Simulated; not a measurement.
# CaTiO3 (model cell, started as cubic perovskite with Ti in the octahedra): phonons and vibrational spectra, part 2 of 2

Wanted: vibrations and spectra of CaTiO3 (model cell, started as cubic perovskite with Ti in the octahedra); the cell is already relaxed. After the zone centre comes a 4×4×4 q mesh on a 8×8×8 k mesh.

DFT PBEsol, scalar-relativistic, plane waves, PAW; PAW set soft_1.

So far. Step 2 (Modes at Γ): Before it was imposed, the acoustic sum rule was missed by 1.4e-4 eV/Å² and the charge sum rule by 0.0021 e. Small misses are needed for a sound result but don't prove that mesh and cutoff are converged. The lowest optical mode is imaginary, 142.0i cm⁻¹, so the energy falls along it.

**3. Response at finite wavevector**

Stability and thermal properties need the whole zone. Linear response on a 4×4×4 q mesh gives force constants as far as a supercell of that size would, and the tensors from the zone-centre run are typed in so that the long-range dipole term is interpolated apart.

The input, input.yaml:

```yaml
crystal:
  lattice:
    - [3.8414739575, 0.0, 0.0]
    - [0.0, 3.8414739575, 0.0]
    - [0.0, 0.0, 3.8414739575]
  atoms:
    - { symbol: Ca, position: [0.0, 0.0, 0.0] }
    - { symbol: Ti, position: [0.5, 0.5, 0.5] }
    - { symbol: O, position: [0.5, 0.5, 0.0] }
    - { symbol: O, position: [0.5, 0.0, 0.5] }
    - { symbol: O, position: [0.0, 0.5, 0.5] }
kpoints:
  mp_grid: { grid: [8, 8, 8] }
hamiltonian:
  xc: pbesol
  pseudopotentials: { kind: paw, paw: { folder: soft_1 }, xc_functional: pbe }
scf:
  occupations: { method: fixed }
output:
  eigenvalues: true
phonons:
  method: dfpt
  qmesh: [4, 4, 4]
  temperatures: { t_max: 1000, t_step: 50 }
  qpath:
    path:
      - [[0.0, 0.0, 0.0], [0.0, 0.5, 0.0], [0.5, 0.5, 0.0], [0.0, 0.0, 0.0], [0.5, 0.5, 0.5], [0.0, 0.5, 0.0]]
      - [[0.5, 0.5, 0.5], [0.5, 0.5, 0.0]]
    npoints: 10
  non_analytic_term:
    high_frequency_dielectric_tensor: [[6.2775, 0.0, 0.0], [0.0, 6.2775, 0.0], [0.0, 0.0, 6.2775]]
    born_effective_charges:
      - { species: Ca, tensor: [[2.5789, 0.0, 0.0], [0.0, 2.5789, 0.0], [0.0, 0.0, 2.5789]] }
      - { species: Ti, tensor: [[7.2581, 0.0, 0.0], [0.0, 7.2581, 0.0], [0.0, 0.0, 7.2581]] }
      - { species: O, tensor: [[-2.0228, 0.0, 0.0], [0.0, -2.0228, 0.0], [0.0, 0.0, -5.7914]] }
      - { species: O, tensor: [[-2.0228, 0.0, 0.0], [0.0, -5.7914, 0.0], [0.0, 0.0, -2.0228]] }
      - { species: O, tensor: [[-5.7914, 0.0, 0.0], [0.0, -2.0228, 0.0], [0.0, 0.0, -2.0228]] }
    source: "zone-centre run at this cell"
```

Started as:

```
$ dft run input.yaml --threads 8 --pin off --max-ram 16384MiB --backend cpu --events-out ev --progress --plain --runs-dir out
```

Numbers of over 12 decimals in the logs are rounded to 6 here.

Log:

```text
[...]
Crystal: 5 atoms, lattice volume = 56.688 Å³
Basis set: ecut = 420 eV, 1141 PW (Γ), exchange–correlation on 54×54×54 points (8 copies of the dense FFT grid, shifted against one another)
Bands: 25, of which v1, the nominal top of the filled ones, is band 20 counted from 1 (19 counted from 0)
Symmetry: 48 space group operations
k-points: 35 of 512
[...]
SCF iter   1: F=—  HF=-5958.733941 eV  |F-HF|=—  |Δ(HF+E_count)|=         —  Δρ=5.74e-2  dr2=1.53e0  ethr=3.10e-3  ⟨swp⟩=4.8  Hψ=3505  notcnv=0  defer=59
[...]
SCF iter  11: F=-5958.412150 eV  HF=-5958.412150 eV  |F-HF|=9.09e-13  |Δ(HF+E_count)|=  2.73e-12  Δρ=2.96e-8  dr2=5.50e-13  ethr=1.00e-12  ⟨swp⟩=11.0  Hψ=5211  notcnv=0
SCF 1 converged in 11 iterations: F = -5958.412150 eV  dr2 = 5.50e-13
[...]
NSCF: frozen V_eff on 35 k-points
[...]
DFPT response loops at q = (0, 0, 0) (fractional): preconditioner auto → none (the input reference at scf.mixing.eps_inf says where Resta's filter doesn't serve); β = 0.50; Broyden in place of MSR1
[...]
SCF converged after 11 iterations
Free energy (F): -5958.412150 eV
[...]
Internal energy: -5958.412150 eV  (E = F + TS)
E sigma→0 (E₀):  -5958.412150 eV
Fermi energy:    9.386389 eV
[...]
--- Band table (eV; the first three rows and the last of 35) ---
  k-point 0: bands = [... 16 lower, 8.1539, 8.9513, 8.9513, 8.9513, 11.2801, 11.2801, 11.2801, 13.9229, ... 1 higher]
  k-point 1: bands = [... 16 lower, 8.0114, 8.4216, 8.8591, 8.8591, 11.3086, 11.6650, 11.6650, 14.0163, ... 1 higher]
  k-point 2: bands = [... 16 lower, 7.4610, 7.7002, 8.7453, 8.7453, 11.3800, 12.4422, 12.4422, 14.0695, ... 1 higher]
  k-point 34: bands = [... 16 lower, 4.9663, 9.3864, 9.3864, 9.3864, 14.0947, 14.0947, 14.0947, 15.1710, ... 1 higher]
--- Phonons (Γ-DFPT): 4 representative perturbations + reference (Σ response iterations 12) ---
  ASR residual: 1.943e-4 → 0.000e0 eV/Å²; symmetrization residual: 7.045e-6 eV/Å²
  ASR residual per site (eV/Å²): 3.82e-6 4.64e-5 1.94e-4 1.94e-4 1.94e-4
[...]
--- Phonons (arbitrary-q DFPT): 10 irreducible q on the 4×4×4 mesh ---
  q = [0.0000, 0.0000, 0.0000] (star 1, of the zone-centre solve; hermiticity 8.98e-7, symmetrization 3.28e-13): -141.97 -141.97 -141.97 -0.00 0.00 0.00 148.06 148.06 148.06 173.81 173.81 173.81 586.30 586.30 586.30
  q = [0.0000, 0.0000, 0.2500] (star 6, 9 solved perturbations in 1560 linear systems a pass and spin channel, the states on 200 of 512 k-point pairs; hermiticity 2.28e-7, symmetrization 2.71e-14): -95.31 -95.31 76.49 76.49 155.24 155.78 155.78 184.58 212.08 222.30 222.30 472.48 576.51 576.51 825.60
[...]
q = [0.0000, 0.2500, -0.5000] (star 12, 15 solved perturbations on 200 of 512 k-point pairs; hermiticity 1.98e-7, symmetrization 1.13e-14): -100.51 53.58 61.25 68.49 127.01 192.08 210.00 238.33 282.13 384.66 386.74 515.98 554.35 582.38 841.31
[...]
sum rule: each row above includes the acoustic sum rule's correction from the zone centre's row sums; it moved no ω² by more than (1.82 cm⁻¹)²
  mesh force constants: q→R imaginary residual 1.40e-18; ASR residual 1.943e-4 → 0.000e0 eV/Å²; symmetrization residual 1.776e-14 eV/Å²
  interpolated dispersion: 63 rows × 15 modes
  density of states and harmonic sums: on the 16×16×16 q-mesh, interpolated from the force constants of a 4×4×4 supercell (with the dipole–dipole term of supplied tensors)
  largest difference from the sums on the solved wave vectors: F 6.61e-2 eV, S 9.08e-5 and C_V 2.45e-5 eV/K
  zero-point energy: 0.272969 eV/cell   skipped modes (ω ≤ 0): 315, of them read as no rigid motion or as one in doubt: 312 (1.870e0 modes/cell left out, lowest -208.25 cm⁻¹)   left out of the sums: 1.25e-1 of the cell's modes: C_V's classical limit lies that fraction below 3 k_B per atom; for a crystal, a wire or a layer, F and S can be off by more, and a phonons.interpolated_qmesh denser along its periods is the remedy for the sampling
```

The job ended after 6.2 min (8 threads of Intel Xeon at 2.70GHz, shared host; peak memory 2.1 GiB).

This step gave:

```
sum-rule residual before enforcement                    : 1.94e-4 eV/Å²
lowest frequency on the path                            : -208.2 cm⁻¹
highest frequency on the path or at a solved wavevector : 888.6 cm⁻¹
lowest mode on the q mesh (acoustic modes at Γ apart)   : -208.2 cm⁻¹
```

Frequencies (cm⁻¹) solved at each irreducible wavevector; negative means imaginary. Frequencies by wavevector, by row:

```
q in reciprocal lattice units  star  mode 1  mode 2  mode 3  mode 4  mode 13  mode 14  mode 15
                        0 0 0     1    -142    -142    -142       0    586.3    586.3    586.3
                     0 0 0.25     6   -95.3   -95.3    76.5    76.5    576.5    576.5    825.6
                     0 0 -0.5     3    42.8    42.8    84.8    84.8    564.9    564.9    809.9
                  0 0.25 0.25    12   -94.8   -44.9    50.5   102.8    566.4    590.8      846
                  0 0.25 -0.5    12  -100.5    53.6    61.2    68.5    554.4    582.4    841.3
                  0 -0.5 -0.5     3  -197.2    18.6    18.6    75.8    541.6    573.8    853.4
               0.25 0.25 0.25     8   -79.9   -79.9   -68.9    74.7    578.8    578.8    865.1
               0.25 0.25 -0.5    12    -121     -86   -59.1      68    565.4      572    865.9
               0.25 -0.5 -0.5     6  -202.7  -107.9  -107.9    86.4    554.7    560.1    876.2
               -0.5 -0.5 -0.5     1  -208.2  -208.2  -208.2    94.9    544.9    544.9    888.6
```

Interpolated from a 4×4×4 q mesh, with the LO-TO term (at Γ the limit along the path; where Γ stands inside the path, tables give the limit on arrival). Phonon branches along the path, in cm⁻¹:

```
    point  branch 1  branch 2  branch 3  branch 4  branch 12  branch 13  branch 14  branch 15
        Γ      -142      -142         0         0        429        586        586        830
  halfway       -95       -95        76        76        472        576        576        826
        X        43        43        85        85        529        565        565        810
  halfway      -100        54        61        68        516        554        582        841
        M      -197        19        19        76        495        542        574        853
  halfway       -95       -45        50       103        469        566        591        846
        Γ      -142      -142         0         0        429        586        586        830
  halfway       -80       -80       -69        75        465        579        579        865
        R      -208      -208      -208        95        446        545        545        889
  halfway      -121       -86       -59        68        501        565        572        866
        X        43        43        85        85        529        565        565        810
jump to R      -208      -208      -208        95        446        545        545        889
  halfway      -203      -108      -108        86        477        555        560        876
        M      -197        19        19        76        495        542        574        853
```

The phonon density of states has structure finer than the step of the table below, so its rows give means over 50 cm⁻¹, whole bins alone (the curve runs from -205 to 895 cm⁻¹). Peaks (cm⁻¹: height): 85.0: 0.0608, 135.0: 0.0283, 205.0: 0.0279, 285.0: 0.0226, 485.0: 0.0213, 575.0: 0.0590, 855.0: 0.0231.

Tetrahedra on a 16×16×16 mesh, mean over bins of 10 cm-1. Interpolated from a 4×4×4 q mesh. The phonon density of states by wavenumber; means over each step:

```
wavenumber (cm⁻¹)  phonon density of states (1/cm⁻¹/cell)
             -150                                 0.00735
             -100                                  0.0127
              -50                                 0.00999
                0                                 0.00894
               50                                  0.0194
              100                                  0.0348
              150                                  0.0241
              200                                  0.0206
              250                                  0.0168
              300                                  0.0201
              350                                  0.0179
              400                                  0.0160
              450                                  0.0123
              500                                  0.0150
              550                                  0.0244
              600                                  0.0160
              650                                       0
              700                                       0
              750                                  7.0e-6
              800                                 0.00170
              850                                  0.0160
```

The partial phonon density of states has structure finer than the step of the table below, so its rows give means over 50 cm⁻¹, whole bins alone (the curve runs from -216 to 925 cm⁻¹). Peaks (cm⁻¹: height): Ca -57.9: 0.00804, 78.4: 0.0338; O -115.3: 0.0125, 300.8: 0.0145, 573.4: 0.0538, 853.2: 0.0176; Ti 157.3: 0.0118, 214.7: 0.0110, 272.1: 0.00876, 329.5: 0.00701, 401.2: 0.00642, 487.3: 0.0115.

Phonopy on the run's constants, 15x15x15 mesh, Gaussian sigma 8.1 cm-1. Interpolated from a 4×4×4 q mesh. Table of partial phonon density of states by wavenumber; means over each step; values in 1/cm⁻¹/cell:

```
wavenumber (cm⁻¹)       Ca        O       Ti
             -150   3.1e-4  0.00677   7.2e-5
             -100  0.00388  0.00782   3.3e-4
              -50  0.00666  0.00522   2.9e-4
                0  0.00456  0.00148   2.0e-4
               50   0.0164  0.00450  0.00123
              100   0.0184   0.0113  0.00401
              150  0.00308   0.0124  0.00840
              200  0.00169   0.0119  0.00737
              250  0.00104   0.0102  0.00534
              300   9.7e-4   0.0130  0.00529
              350   8.5e-4   0.0116  0.00574
              400   7.6e-4   0.0101  0.00482
              450   6.2e-4  0.00586  0.00643
              500   5.8e-4  0.00523  0.00865
              550   2.1e-5   0.0238   5.7e-4
              600   2.2e-5   0.0162   6.4e-5
              650        0        0        0
              700        0        0        0
              750        0        0        0
              800   3.0e-5  0.00192   1.4e-4
              850   1.3e-4   0.0143   9.8e-4
              900   3.5e-6  0.00246   7.9e-5
```

Symmetry leaves 10 wavevectors to solve. The lowest mode among them, the acoustic zeros apart, lies at q = (-0.5, -0.5, -0.5) and is imaginary, 208.2i cm⁻¹, so the energy falls along it.

**4. What came out**

```yaml
space_group_within_0p01_a: Pm-3m
volume_per_atom: 11.3 Å³
gap_on_the_k_mesh: 1.89 eV
highest_optical_mode_at_the_zone_centre_no_lo_to_term: 586 cm⁻¹
top_of_the_zone_centre_spectrum_with_the_field: 830 cm⁻¹
lowest_optical_zone_centre_mode: -142 cm⁻¹
mean_high_frequency_dielectric_constant: 6.28
largest_born_charge_third_of_the_trace: 7.26 e
lowest_mode_on_the_q_mesh_acoustic_modes_at_gamma_apart: -208 cm⁻¹
highest_frequency_on_the_path_or_at_a_solved_wavevector: 889 cm⁻¹
imaginary_modes_on_the_4x4x4_q_mesh: yes
```

What this shows: Modes are clearly imaginary (beyond 10i cm⁻¹) at 9 of the 10 irreducible wavevectors, most at q = (-0.5, -0.5, -0.5) (208.2i cm⁻¹), so this structure is not a minimum of the energy. Without the field, the optical modes at Γ span -142 to 586 cm⁻¹ (negative means imaginary). The highest mode in this list at Γ, 586.3 cm⁻¹, is mostly motion of O (99 % of the kinetic energy). With the macroscopic field of the longitudinal modes the top of the zone-centre spectrum lies at 830 cm⁻¹, against 586 cm⁻¹ without it. Among the real modes, the strongest infrared line is at 586 cm⁻¹. The PAW files were made for PBE and serve the other functionals too. The starting cell was built on a prototype and not taken from a measurement, so the phase need not exist. These are harmonic frequencies at zero temperature: anharmonic shifts, linewidths and thermal expansion are left out.

[Logs are printed without paths, hosts, clocks, repeated set-up lines and the standing remarks that a program may print on its own settings, such as how far it seeks lower states.]

[Hosts, paths, dates, database ids (printed as entryN), source tags and the programs' standing remarks are cut or masked in the printed files.]
